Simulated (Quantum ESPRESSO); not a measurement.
# Al(111): a series in the number of layers, part 3 of 7

What law, if any, do the results for Al(111) follow against the number of layers?

Quantum ESPRESSO 7.5; plane-wave DFT, PBE, GBRV ultrasoft pseudopotentials.

So far. Step 2 (Variable-cell relaxation of the reference):  The last row is no step: it is a fresh SCF in the final cell with a new plane-wave basis, +0 meV from the row before.

## Step 4: Relaxing the ions, 4 layers (continued)

The steps of the relaxation:

```
step  energy less that of the first step (eV)  largest force (eV/Å)
   1                                   0.0000                0.1324
   2                                  -0.0007                0.1099
   3                                  -0.0012                0.0856
   4                                  -0.0019                0.0496
   5                                  -0.0022                0.0359
   6                                  -0.0023                0.0356
   7                                  -0.0024                0.0347
   8                                  -0.0024                0.0328
   9                                  -0.0026                0.0297
  10                                  -0.0027                0.0247
```

The atoms that moved most (Å):

| atom | dx | dy | dz | length |
| --- | --- | --- | --- | --- |
| Al2 | 0.000 | 0.000 | 0.020 | 0.020 |
| Al3 | 0.000 | 0.000 | -0.020 | 0.020 |
| Al4 | 0.000 | 0.000 | -0.010 | 0.010 |
| Al1 | 0.000 | 0.000 | 0.010 | 0.010 |

The relaxed structure:

```xyz
4
Lattice="2.8564 0.0000 0.0000 1.4282 2.4737 0.0000 0.0000 0.0000 22.9554" Properties=species:S:1:pos:R:3
Al    0.0000    0.0000    7.9892
Al    1.4282    0.8246   10.3316
Al    2.8564    1.6491   12.6238
Al    0.0000    0.0000   14.9663
```

This step gave:

- free energy: -364.3043 eV
- Fermi energy: 0.8905 eV

## Step 5: Self-consistent run, 4 layers

A run under open boundaries on these atoms gives the vacuum levels.

m0.esm.in

```
&control
  prefix = 'm0.esm'
  outdir = './out'
  pseudo_dir = './pseudo'
  calculation = 'scf'
  tprnfor = .true.
/
&system
  ibrav = 0
  nat = 4
  ntyp = 1
  ecutwfc = 40
  ecutrho = 200
  occupations = 'smearing'
  smearing = 'mv'
  degauss = 0.02
  assume_isolated = 'esm'
  esm_bc = 'bc1'
/
&electrons
  conv_thr = 1e-08
  mixing_beta = 0.25
  electron_maxstep = 160
  mixing_mode = 'local-TF'
  mixing_ndim = 12
/
ATOMIC_SPECIES
  Al  26.9815  al_pbe_v1.uspp.F.UPF
CELL_PARAMETERS angstrom
  2.85639291368519 0.00000000000000 0.00000000000000
  1.42819645684260 2.47370882644123 0.00000000000000
  0.00000000000000 0.00000000000000 22.95541960466500
ATOMIC_POSITIONS crystal
  Al  0.000000000000 0.000000000000 -0.151970725600
  Al  0.333333333300 0.333333333300 -0.049926895000
  Al  0.666666666700 0.666666666700 0.049926895000
  Al  0.000000000000 0.000000000000 0.151970725600
K_POINTS automatic
  12 12 1 0 0 0
```

Started as:

```bash
$ OMP_NUM_THREADS=1 mpirun -n 4 pw.x -nk 4 -in m0.esm.in > m0.esm.out
```

Output:

```text
[banner, memory and clock lines left out]
Program PWSCF v.7.5 starts
[citation notice left out]

[...]
Message from routine setup:
[...]
bravais-lattice index     =            0
     lattice parameter (alat)  =       5.3978  a.u.
     unit-cell volume          =    1094.5822 (a.u.)^3
     number of atoms/cell      =            4
     number of atomic types    =            1
     number of electrons       =        12.00
     number of Kohn-Sham states=           10
     kinetic-energy cutoff     =      40.0000  Ry
     charge density cutoff     =     200.0000  Ry
     scf convergence threshold =      1.0E-08
     mixing beta               =       0.2500
     number of iterations used =           12  local-TF  mixing
     Exchange-correlation= SLA  PW   PBE  PBE
                           (   1   4   3   4   0   0   0)

     Effective Screening Medium Method
     Boundary Conditions: Vacuum-Slab-Vacuum
     total charge in unit cell        =   0.0000
     grid points for fit at edges     =        4

[...]
PseudoPot. # 1 for Al read from file:
     ./pseudo/al_pbe_v1.uspp.F.UPF
     Pseudo is Ultrasoft + core correction, Zval =  3.0
     Generated by new atomic code, or converted to UPF format
     Using radial grid of  893 points,  3 beta functions with:
                l(1) =   0
                l(2) =   1
                l(3) =   2
     Q(r) pseudized with  8 coefficients,  rinner =    0.900   0.900   0.900
                                                       0.900   0.900

     atomic species   valence    mass     pseudopotential
     Al                3.00    26.98150     Al( 1.00)

     12 Sym. Ops., with inversion, found

[...]
number of k points=    19  Marzari-Vanderbilt smearing, width (Ry)=  0.0200
[...]
Dense  grid:    52095 G-vectors     FFT dimensions: (  25,  25, 200)

     Smooth grid:    37315 G-vectors     FFT dimensions: (  24,  24, 180)

     Initial potential from superposition of free atoms

     starting charge      11.9901, renormalised to      12.0000

     negative rho (up, down):  1.356E-04 0.000E+00
     Starting wfcs are   16 randomized atomic wfcs

     per-process dynamical memory:    34.3 Mb

     Self-consistent Calculation

     iteration #  1     ecut=    40.00 Ry     beta= 0.25
     Davidson diagonalization with overlap
     ethr =  1.00E-02,  avg # of iterations =  5.1

     negative rho (up, down):  2.121E-05 0.000E+00

     total energy              =     -26.67415057 Ry
     estimated scf accuracy    <       0.14442656 Ry

     iteration #  2     ecut=    40.00 Ry     beta= 0.25
[...]
negative rho (up, down):  1.629E-03 0.000E+00

[...]
total energy              =     -26.80322531 Ry
     estimated scf accuracy    <       0.18600047 Ry

     iteration #  3     ecut=    40.00 Ry     beta= 0.25
[...]
negative rho (up, down):  7.462E-05 0.000E+00

[...]
total energy              =     -26.74525341 Ry
     estimated scf accuracy    <       0.28421284 Ry

     iteration #  4     ecut=    40.00 Ry     beta= 0.25
[...]
total energy              =     -26.76821611 Ry
     estimated scf accuracy    <       0.01466843 Ry

     iteration #  5     ecut=    40.00 Ry     beta= 0.25
[...]
c_bands:  2 eigenvalues not converged
     c_bands:  2 eigenvalues not converged
     c_bands:  2 eigenvalues not converged
[...]
total energy              =     -26.77640855 Ry
     estimated scf accuracy    <       0.02249739 Ry

     iteration #  6     ecut=    40.00 Ry     beta= 0.25
[...]
total energy              =     -26.77477523 Ry
     estimated scf accuracy    <       0.01952979 Ry

[...]
iteration # 25     ecut=    40.00 Ry     beta= 0.25
[...]
negative rho (up, down):  1.554E-04 0.000E+00

[...]
total energy              =     -26.77587162 Ry
     estimated scf accuracy    <       0.00000021 Ry

     iteration # 26     ecut=    40.00 Ry     beta= 0.25
[...]
negative rho (up, down):  1.576E-04 0.000E+00

[...]
total energy              =     -26.77587104 Ry
     estimated scf accuracy    <       0.00000103 Ry

     iteration # 27     ecut=    40.00 Ry     beta= 0.25
[...]
negative rho (up, down):  1.578E-04 0.000E+00

[...]
total energy              =     -26.77587047 Ry
     estimated scf accuracy    <       0.00000020 Ry

     iteration # 28     ecut=    40.00 Ry     beta= 0.25
[...]
negative rho (up, down):  1.560E-04 0.000E+00

[...]
End of self-consistent calculation

          k = 0.0000 0.0000 0.0000 (  4767 PWs)   bands (ev):

   -14.8709 -13.7746 -12.1687  -9.8934  -7.4365  -4.4990  -1.9322  -0.4570
    -0.1268   1.2342

          k = 0.0000 0.0962 0.0000 (  4745 PWs)   bands (ev):

   -14.7031 -13.6076 -12.0030  -9.7286  -7.2777  -4.3421  -1.7759  -0.2931
     0.0402   1.3938

[...]
the Fermi energy is    -4.0161 ev

!    total energy              =     -26.77587136 Ry
     estimated scf accuracy    <          5.0E-09 Ry
     smearing contrib. (-TS)   =       0.00014701 Ry
     internal energy E=F+TS    =     -26.77601838 Ry

     The total energy is F=E-TS. E is the sum of the following terms:
     one-electron contribution =     428.78253677 Ry
     hartree contribution      =    -213.65299469 Ry
     xc contribution           =     -17.01921127 Ry
     ewald contribution        =    -224.88634919 Ry

     convergence has been achieved in  28 iterations

     negative rho (up, down):  1.560E-04 0.000E+00

     Forces acting on atoms (cartesian axes, Ry/au):

     atom    1 type  1   force =     0.00000000    0.00000000    0.00089755
     atom    2 type  1   force =     0.00000000    0.00000000   -0.00022531
     atom    3 type  1   force =     0.00000000    0.00000000    0.00022531
     atom    4 type  1   force =     0.00000000    0.00000000   -0.00089755

     Total force =     0.001309     Total SCF correction =     0.000066

[...]
```

Wall time 25 s (4 MPI ranks of Arm Neoverse V1, shared host); peak memory 0.34 GiB; 100 s of CPU time.

This step gave:

- Fermi energy: -4.016 eV
- vacuum line at the lower end of the cell, over the Fermi level: 4.016 eV
- vacuum line at the upper end of the cell, over the Fermi level: 4.016 eV

The potential energy, planar mean oscillates, so the rows of the table below give means over windows of 1 Å about each position, cut where the curve ends. Its maxima inside the range that stand out by 2 % of the span (Å: eV): -2.3: -0.468, 0.0: -0.697, 2.3: -0.468. Its minima: -3.4: -14.1, -1.1: -14.3, 1.1: -14.3, 3.4: -14.1.

Electrostatic potential energy of an electron; zero at the Fermi level. Table of potential energy, planar mean by z; means over each step:

z (Å), potential energy, planar mean (eV) and a bar from the least value:
```
      -11        4.0 ##############################
      -10        4.0 ##############################
       -9        4.0 ##############################
       -8        4.0 ##############################
       -7        4.0 ##############################
       -6        3.9 ##############################
       -5        2.5 ###########################
       -4       -7.5 ########
       -3       -8.0 #######
       -2       -3.5 ###############
       -1      -11.5 
        0       -2.3 ##################
        1      -11.5 
        2       -3.5 ###############
        3       -8.0 #######
        4       -7.5 ########
        5        2.5 ###########################
        6        3.9 ##############################
        7        4.0 ##############################
        8        4.0 ##############################
        9        4.0 ##############################
       10        4.0 ##############################
       11        4.0 ##############################
```

The vacuum levels are read from the outermost 0.7 Å of the cell on either side.

Inside the slab this potential holds the local part of the pseudopotentials, which can be repulsive at the nuclei; only its value in the vacuum has a meaning of its own.

[end of part 3 of 7]

[Logs are printed without paths, hosts, clocks, repeated set-up lines and the standing remarks that a program may print on its own settings, such as how far it seeks lower states.]

[Hosts, paths, dates, database ids (printed as entryN), source tags and the programs' standing remarks are cut or masked in the printed files.]

[Maps of the electrostatic potential energy from the unnamed code leave out the sawtooth potential of an applied field or a dipole correction, so their vacuum need not be flat; planar profiles and work functions include it.]
